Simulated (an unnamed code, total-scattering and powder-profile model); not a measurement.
**A powder scan of Na2VN2**

Simulated profile: kinematic lines, pseudo-Voigt shape with a Gaussian part from the instrument and a Lorentzian part 0.9λ/(D cos θ) + 4ε tan θ from the sample; no absorption or asymmetry.

Set-up: Cu Kα1+Kα2 X-rays, λ = 1.5406 Å (Kα1); 5° to 95° in steps of 0.02°; instrument width H² = U tan²θ + V tan θ + W with U = 0.0299, V = -0.00293, W = 0.00684 deg²; strongest peak 10000 counts, Poisson noise, background 5 % of it at low angle. The phase is pure Na2VN2. The structure is made up (other elements in a known structure type) and was relaxed with DFT (PBE) in that symmetry; it need not be stable. Peaks picked from the smoothed scan:

```tsv
2θ (°)	height	FWHM (°)
9.983	100.0	0.091
20.030	1.3	0.147
30.249	7.9	0.140
36.336	13.2	0.160
40.513	21.7	0.170
46.788	4.7	0.186
54.623	4.3	0.222
62.474	3.8	0.158
63.724	3.4	0.142
70.963	1.8	0.165
74.431	0.9	0.161
77.172	1.3	0.246
```

Picked widths are read at half the prominence, so those of peaks with close neighbours or at the end of the range are artefacts. Each line has a Kα2 partner, which isn't picked apart here.

Q: What cell do the peaks give, and how far can it be trusted?

On hexagonal axes (1/d² = 4(h² + hk + k²)/(3a²) + l²/c²) the peaks free of neighbours at other d are 9.983° = 001, 30.249° = 003, 36.336° = 101, 40.513° = 012, 46.788° = 013, 54.623° = 104, 70.963° = 113. Least squares on the picked positions gives a = 2.9711 Å, c = 8.8591 Å, r.m.s. 0.0061° in 2θ. The other picked peaks are weak, overlap or lie at the end of the range, and are left out of the fit. Where Kα1 and Kα2 aren't resolved the maximum lies above the Kα1 position, which biases the cell low.

The simulation used a = 2.9711 Å, c = 8.8595 Å in P-3m1, with an ideal sample; 23 lines above 0.2 % of the strongest lie in the range and 12 maxima were picked. The fitted edges miss the true ones by up to 0.0003 Å.

In the true structure no condition holds for general hkl: the lattice is primitive. The space group sets no further condition on zones or rows. Absences alone leave P3, P-3, P312, P321, P3m1, P31m, P-31m, P-3m1, P6, P-6, P6/m, P622, P6mm, P-6m2, P-62m and P6/mmm; intensities must choose among them.

Cost of the run (unnamed code, cell relaxation, PBE, spin-polarised, Na2VN2, 5 atoms, k-mesh 9×9×3, cutoff 420 eV): 27 s of wall time on 4 threads of Arm Neoverse V1, shared host.

[Logs are printed without paths, hosts, clocks, repeated set-up lines and the standing remarks that a program may print on its own settings, such as how far it seeks lower states.]

[A formula made up here can match a known compound.]
